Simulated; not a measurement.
**Screened interactions in SrNiO3 (cubic perovskite) (Pm-3m)**

Wanted: the parameters of a Hubbard-Kanamori model for SrNiO3 (cubic perovskite) (Pm-3m).

Main program and level: unnamed code; non-magnetic LDA, then constrained RPA, plane waves, PAW.

The structure was built from a prototype and need not be the compound's stable phase.

## 1. The structure

The structure is cubic, space group Pm-3m (No. 221). The conventional cell has a = 3.732 Å, b = 3.732 Å, c = 3.732 Å, α = 90.00°, β = 90.00°, γ = 90.00°. Nearest to Sr lie 12 O at 2.64 Å. Nearest to Ni lie 6 O at 1.87 Å. Nearest to O lie 2 Ni at 1.87 Å and 4 Sr at 2.64 Å. Farther neighbours and most contacts between anions are not listed.

Structure file:

```cif
data_structure
_symmetry_space_group_name_H-M 'Pm-3m'
_symmetry_Int_Tables_number 221
_cell_length_a 3.7316
_cell_length_b 3.7316
_cell_length_c 3.7316
_cell_angle_alpha 90.000
_cell_angle_beta 90.000
_cell_angle_gamma 90.000
_cell_volume 51.96
loop_
_atom_site_label
_atom_site_type_symbol
_atom_site_symmetry_multiplicity
_atom_site_Wyckoff_symbol
_atom_site_fract_x
_atom_site_fract_y
_atom_site_fract_z
_atom_site_occupancy
Sr1 Sr 1 a 0.00000 0.00000 0.00000 1
Ni1 Ni 1 b 0.50000 0.50000 0.50000 1
O1 O 3 c 0.00000 0.50000 0.50000 1
```

The structure was relaxed with LDA. The structure type comes from a generator and need not be one that this composition takes. The structure was generated from a model, not taken from a measurement. The runs that relaxed it are not among those shown. The program's search for lower electronic states was switched off, so nothing shows that the state found is the lowest. The default PAW set here is soft_2. Its files were made with PBE.

## 2. LDA bands and orbital weights

This step: DFT, LDA, plane waves, PAW.

input.yaml reads:

```yaml
crystal:
  lattice:
    - [0.0, -3.73164954, 0.0]
    - [0.0, 0.0, 3.73164954]
    - [-3.73164954, 0.0, 0.0]
  atoms:
    - { symbol: Sr, position: [0.0, 0.0, 0.0] }
    - { symbol: Ni, position: [0.5, 0.5, 0.5] }
    - { symbol: O, position: [0.5, 0.5, 0.0] }
    - { symbol: O, position: [0.5, 0.0, 0.5] }
    - { symbol: O, position: [0.0, 0.5, 0.5] }
kpoints:
  mp_grid: { grid: [6, 6, 6] }
  band_path:
    path:
      - [[0.0, 0.0, 0.0], [0.0, 0.5, 0.0], [0.5, 0.5, 0.0], [0.0, 0.0, 0.0], [0.5, 0.5, 0.5], [0.0, 0.5, 0.0]]
      - [[0.5, 0.5, 0.5], [0.5, 0.5, 0.0]]
    npoints: 10
hamiltonian:
  xc: lda
scf:
  occupations: { method: gaussian, width: 0.08 }
  n_extra_bands: 19
  max_iter: 150
  lower_state_search: "off"
output:
  eigenvalues: true
  forces: true
  stress: true
  fatbands: true
  write_density: true
  write_potential: true
  elf: true
  volumetric_format: npy
```

The run is started by

```sh
> dft run input.yaml --threads 4 --pin off --max-ram 9216MiB --backend cpu --events-out ev --progress --plain --runs-dir out
```

Numbers of over 12 decimals in the logs are rounded to 6 here.

Log:

```text
scf.n_extra_bands = 19 over 23 filled bands (N_el = 46.0): the run solves 42 bands
Engine: dft, aarch64-unknown-linux-gnu
Pseudopotentials: kind: paw
Pseudopotential: Sr, paw, valence charge 10, recommended cutoff 420 eV (normal), Sr.paw
Pseudopotential: Ni, paw, valence charge 18, recommended cutoff 420 eV (normal), Ni.paw
Pseudopotential: O, paw, valence charge 6, recommended cutoff 420 eV (normal), O.paw
Functional definition: SPW92
  exchange = slater_x
  correlation = pw_c
Crystal: 5 atoms, lattice volume = 51.964 Å³
Basis set: ecut = 420 eV, 1021 PW (Γ)
Bands: 42, of which v1, the nominal top of the filled ones, is band 23 counted from 1 (22 counted from 0)
Symmetry: 48 space group operations
Space group: Pm-3m (ITA 221), of the structure as read, at distance tolerance 3.7e-5 Å
k-points: 20 of 216
Non-local potential: Sr, projectors of the file, l = 0: 3, l = 1: 2, l = 2: 2
Non-local potential: Ni, projectors of the file, l = 0: 3, l = 1: 2, l = 2: 3, l = 3: 1
Non-local potential: O, projectors of the file, l = 0: 2, l = 1: 2, l = 2: 1
PAW form: soft (Blöchl's): semilocal exchange-correlation on the pseudo side does not see the compensation charge
PAW frozen core: Sr, regenerated for the run's functional, and the local potential with it (the file was generated under x = pbe(κ = 0.804, μ = 0.219515), c = pbe(β = 0.066725))
PAW frozen core: Ni, regenerated for the run's functional, and the local potential with it (the file was generated under x = pbe(κ = 0.804, μ = 0.219515), c = pbe(β = 0.066725))
PAW frozen core: O, regenerated for the run's functional, and the local potential with it (the file was generated under x = pbe(κ = 0.804, μ = 0.219515), c = pbe(β = 0.066725))
PAW one-centre angular grid: Sr, 110 points (default); XC on 64 Gauss nodes
PAW one-centre angular grid: Ni, 590 points (default); XC on 64 Gauss nodes
PAW one-centre angular grid: O, 110 points (default); XC on 64 Gauss nodes
Initial density: superposition of atomic densities (neutral atoms: chi_scale 0, normalization atom), corrected by the library's trained network
Initial wavefunctions: pseudopotential atomic-orbital guess
Functional: x = slater, c = lda
SCF iter   1: F=—  HF=-10884.209611 eV  |F-HF|=—  |Δ(HF+E_count)|=         —  Δρ=4.65e-2  dr2=1.02e0  ethr=1.77e-3  ⟨swp⟩=7.0  Hψ=4081  notcnv=0  defer=173
preconditioner: auto → Kerker (q_TF=auto, 2.673 Å⁻¹)  [metal: Δε(μ)=0.033 eV  Ē_g=20.749 eV  σ=0.080 eV  W_gap=0.23  n_scr=18 (ndim 8)  ℏωp=30.9 eV  f_vac=0.000  D(μ)=5.41/eV (n_scr^D=80)]
SCF iter   2: F=—  HF=-10884.135327 eV  |F-HF|=—  |Δ(HF+E_count)|=   7.43e-2  Δρ=2.36e-2  dr2=2.85e-1  ethr=1.77e-3  ⟨swp⟩=1.9  Hψ=1028  notcnv=0  defer=196
SCF iter   3: F=—  HF=-10884.105207 eV  |F-HF|=—  |Δ(HF+E_count)|=   3.01e-2  Δρ=3.12e-3  dr2=1.74e-3  ethr=6.21e-4  ⟨swp⟩=2.2  Hψ=872  notcnv=0  defer=214
SCF iter   4: F=—  HF=-10884.104961 eV  |F-HF|=—  |Δ(HF+E_count)|=   2.46e-4  Δρ=1.19e-3  dr2=3.54e-4  ethr=3.79e-6  ⟨swp⟩=2.1  Hψ=1012  notcnv=0  defer=214
SCF iter   5: F=—  HF=-10884.104943 eV  |F-HF|=—  |Δ(HF+E_count)|=   1.83e-5  Δρ=7.52e-4  dr2=2.42e-4  ethr=7.69e-7  ⟨swp⟩=1.9  Hψ=715  notcnv=0  defer=214
SCF iter   6: F=—  HF=-10884.104929 eV  |F-HF|=—  |Δ(HF+E_count)|=   1.42e-5  Δρ=2.25e-4  dr2=2.35e-5  ethr=5.26e-7  ⟨swp⟩=1.0  Hψ=626  notcnv=0  defer=214
SCF iter   7: F=—  HF=-10884.104925 eV  |F-HF|=—  |Δ(HF+E_count)|=   3.98e-6  Δρ=5.90e-5  dr2=1.76e-6  ethr=5.12e-8  ⟨swp⟩=1.0  Hψ=626  notcnv=0  defer=214
SCF iter   8: F=-10884.104925 eV  HF=-10884.104925 eV  |F-HF|=6.10e-8  |Δ(HF+E_count)|=   1.76e-7  Δρ=9.34e-6  dr2=7.50e-8  ethr=2.17e-10  ⟨swp⟩=16.1  Hψ=6971  notcnv=0
SCF 1 converged in 8 iterations: F = -10884.104925 eV  dr2 = 7.50e-8
  greatest PAW one-centre occupation: 1.001 electrons in one spin orbital (limit 2), on the Ni atom at site 1 (counted from 0), in its partial waves of l = 1
NSCF: frozen V_eff on 62 k-points
SCF converged after 8 iterations
Free energy (F): -10884.104925 eV
Harris-Foulkes:  -10884.104925 eV  (|F-HF|=6.10e-8)
Internal energy: -10884.083403 eV  (E = F + TS)
E sigma→0 (E₀):  -10884.094164 eV
Entropy (-TS):   -0.021521 eV (-4.304 meV/atom)
Fermi energy:    10.774766 eV
--- Per-component energies (eV) ---
  E_band       = -406.060610
  E_kinetic    = 1048.828546
  E_local      = -6008.124568  (includes V_loc(G=0)·N_el)
  E_nonlocal   = 988.257636
  E_hartree    = 2389.894305
  E_xc         = -475.664770
  E_vxc        = -553.605923  (∫ρ·V_xc dr)
  E_paw        = -4591.668249  (= ΣΔE_a)
  E_vpaw       = -661.218097  (= ΣTr[D̂ρ^β])
  E_aug_tail   = 0.007284  (compensation charges beyond the density's cutoff)
  E_ewald      = -4236.632608
  E_core_change = 1.019020  (= ΣΔE_core)
  E_smearing   = -0.021521  (= −TS)
  E_closure    = -0.000000  (closes the sum)
  Σ components = -10884.104925   (vs F -10884.104925, Δ=0.00e0)
--- Forces (eV/Å), atoms counted from 1 ---
  atom   1  Sr     0.00000000    -0.00000000     0.00000000
  atom   2  Ni    -0.00000000     0.00000000    -0.00000000
  atom   3  O     -0.00000000    -0.00000000    -0.00000000
  atom   4  O      0.00000000     0.00000000     0.00000000
  atom   5  O      0.00000000     0.00000000     0.00000000
  max |Σ_I F_I| component: 7.63e-29 eV/Å
--- Stress (GPa, compression-positive) ---
        0.003231       0.000000      -0.000000
        0.000000       0.003231       0.000000
       -0.000000       0.000000       0.003231
  P = ⅓ Tr σ = 0.0032 GPa (0.032 kbar)
--- Band table (eV; the first three rows and the last of 20) ---
  k-point 0: bands = [... 19 lower, 9.5046, 9.5937, 9.5937, 10.3264, 10.3264, 10.3264, 16.6440, 16.6440, ... 15 higher]
  k-point 1: bands = [... 19 lower, 9.6030, 9.7302, 9.7302, 10.4122, 10.4122, 10.9561, 17.1672, 17.1898, ... 15 higher]
  k-point 2: bands = [... 19 lower, 9.6056, 9.7376, 9.7376, 10.7409, 10.7409, 11.7397, 18.2778, 18.4216, ... 15 higher]
  k-point 19: bands = [... 19 lower, 10.8267, 10.8625, 10.8625, 10.8625, 14.2393, 14.2393, 18.6099, 18.6099, ... 15 higher]
```

Elapsed: 3.3 s, on 4 threads of Arm Neoverse V1, shared host; peak memory 0.37 GiB; 11 s of CPU time.

Numbers from this step:

- pressure: 0.003231 GPa

Electronic bands along the path, in eV, zero at the Fermi level:

| point | band 20 | band 21 | band 22 | band 23 | band 24 | band 25 | band 26 | band 27 |
| --- | --- | --- | --- | --- | --- | --- | --- | --- |
| Γ | -1.27 | -1.18 | -1.18 | -0.45 | -0.45 | -0.45 | 5.87 | 5.87 |
| halfway | -1.17 | -1.01 | -1.01 | -0.21 | -0.21 | 0.61 | 6.96 | 6.98 |
| X | -1.17 | -1.08 | -1.08 | 0.14 | 0.14 | 1.26 | 8.07 | 8.43 |
| halfway | -1.03 | -0.51 | -0.24 | -0.05 | -0.02 | 2.43 | 8.55 | 9.53 |
| M | -0.36 | -0.14 | -0.14 | -0.14 | -0.05 | 3.46 | 9.00 | 9.13 |
| halfway | -0.87 | -0.69 | -0.50 | -0.30 | -0.29 | 1.69 | 7.55 | 8.06 |
| Γ | -1.27 | -1.18 | -1.18 | -0.45 | -0.45 | -0.45 | 5.87 | 5.87 |
| halfway | -0.69 | -0.65 | -0.46 | -0.46 | 1.64 | 1.64 | 8.24 | 8.24 |
| R | 0.05 | 0.09 | 0.09 | 0.09 | 3.46 | 3.46 | 7.84 | 7.84 |
| halfway | -0.80 | -0.43 | -0.19 | 0.09 | 1.56 | 2.64 | 8.91 | 9.22 |
| X | -1.17 | -1.08 | -1.08 | 0.14 | 0.14 | 1.26 | 8.07 | 8.43 |
| jump to R | 0.05 | 0.09 | 0.09 | 0.09 | 3.46 | 3.46 | 7.84 | 7.84 |
| halfway | -0.16 | -0.03 | -0.03 | 0.00 | 1.95 | 3.46 | 8.42 | 9.03 |
| M | -0.36 | -0.14 | -0.14 | -0.14 | -0.05 | 3.46 | 9.00 | 9.13 |

Of the projections kept (Ni 3d, O 2p), the largest for each band there; the rest of the weight can lie on other orbitals:

| point | band 20 | band 21 | band 22 | band 23 | band 24 | band 25 | band 26 | band 27 |
| --- | --- | --- | --- | --- | --- | --- | --- | --- |
| Γ | O 2p 0.99 | Ni 3d 0.89 | Ni 3d 0.89 | O 2p 0.98 | O 2p 0.98 | O 2p 0.98 | - | - |
| X | Ni 3d 0.90 | O 2p 0.98 | O 2p 0.98 | O 2p 0.59 | O 2p 0.59 | Ni 3d 0.52 | O 2p 0.07 | O 2p 0.07 |
| M | Ni 3d 0.67 | Ni 3d 0.49 | Ni 3d 0.49 | Ni 3d 0.71 | O 2p 0.99 | O 2p 0.60 | O 2p 0.04 | O 2p 0.05 |
| Γ | O 2p 0.99 | Ni 3d 0.89 | Ni 3d 0.89 | O 2p 0.98 | O 2p 0.98 | O 2p 0.98 | - | - |
| R | O 2p 1.00 | Ni 3d 0.55 | Ni 3d 0.55 | Ni 3d 0.55 | O 2p 0.60 | O 2p 0.60 | - | - |
| X | Ni 3d 0.90 | O 2p 0.98 | O 2p 0.98 | O 2p 0.59 | O 2p 0.59 | Ni 3d 0.52 | O 2p 0.07 | O 2p 0.07 |

ELF in the ac plane at fractional y = 0.500, with atoms of Ni and O within 0.2 Å of it. It is the smooth field of the valence electrons, not physical close to the nuclei.

Values, 14 rows by 14 columns, each cell a mean:
```
0.03 0.04 0.11 0.44 0.74 0.81 0.66 0.54 0.72 0.82 0.70 0.31 0.08 0.03
0.09 0.07 0.07 0.24 0.53 0.73 0.75 0.72 0.75 0.70 0.47 0.16 0.07 0.08
0.39 0.28 0.13 0.11 0.24 0.41 0.52 0.55 0.50 0.37 0.20 0.09 0.16 0.31
0.76 0.66 0.40 0.15 0.11 0.15 0.17 0.18 0.17 0.14 0.11 0.20 0.47 0.70
0.84 0.80 0.64 0.26 0.14 0.21 0.26 0.26 0.25 0.19 0.14 0.37 0.70 0.82
0.67 0.74 0.73 0.36 0.17 0.30 0.46 0.50 0.42 0.25 0.17 0.50 0.75 0.72
0.38 0.59 0.73 0.41 0.18 0.32 0.57 0.66 0.50 0.26 0.18 0.55 0.72 0.54
0.56 0.68 0.74 0.38 0.18 0.31 0.51 0.57 0.46 0.26 0.17 0.52 0.75 0.66
0.82 0.80 0.68 0.29 0.15 0.24 0.31 0.32 0.30 0.21 0.15 0.41 0.73 0.81
0.79 0.71 0.46 0.17 0.12 0.15 0.18 0.18 0.17 0.14 0.11 0.24 0.53 0.74
0.52 0.40 0.19 0.10 0.17 0.29 0.38 0.41 0.36 0.26 0.15 0.11 0.24 0.44
0.13 0.10 0.07 0.19 0.46 0.68 0.74 0.73 0.73 0.64 0.40 0.13 0.07 0.11
0.03 0.04 0.10 0.40 0.71 0.80 0.68 0.59 0.74 0.80 0.66 0.28 0.07 0.04
0.02 0.03 0.13 0.52 0.79 0.82 0.56 0.38 0.67 0.84 0.76 0.39 0.09 0.03
```
Columns run along a (3.7 Å), rows up along c (3.7 Å). Atoms in or near the plane, at fractional coordinates: Ni at (0.50, 0.50), O at (0.50, 0.00), O at (0.00, 0.50).

Electrostatic potential energy in the ac plane at fractional y = 0.500, with atoms of Ni and O within 0.2 Å of it. With pseudopotentials it is smooth inside the atoms' cores, unlike the true potential.

Ten even steps from '0' (-60 eV) to '9' (16 eV), each cell a mean:
```
99999632479999
99999855689999
99999988899999
99999876789999
67998633468987
34787300147864
13586200036852
24686200037853
56898522368986
89999866789999
99999988899999
99999865799999
99999643479999
99998521369999
```
Columns run along a (3.7 Å; values clipped at the 3rd and 97th percentile), rows up along c (3.7 Å). Atoms in or near the plane, at fractional coordinates: Ni at (0.50, 0.50), O at (0.50, 0.00), O at (0.00, 0.50).

(Continued in part 2 of 2.)

[Paths, hosts, dates, memory and timing lines, banners, echoed tables and standing remarks are left out of the program output.]

[Logs are printed without paths, hosts, clocks, repeated set-up lines and the standing remarks that a program may print on its own settings, such as how far it seeks lower states.]

[Runs of the session that timed out or met a known fault of the program may be left out.]

[Hosts, paths, dates, database ids (printed as entryN), source tags and the programs' standing remarks are cut or masked in the printed files.]
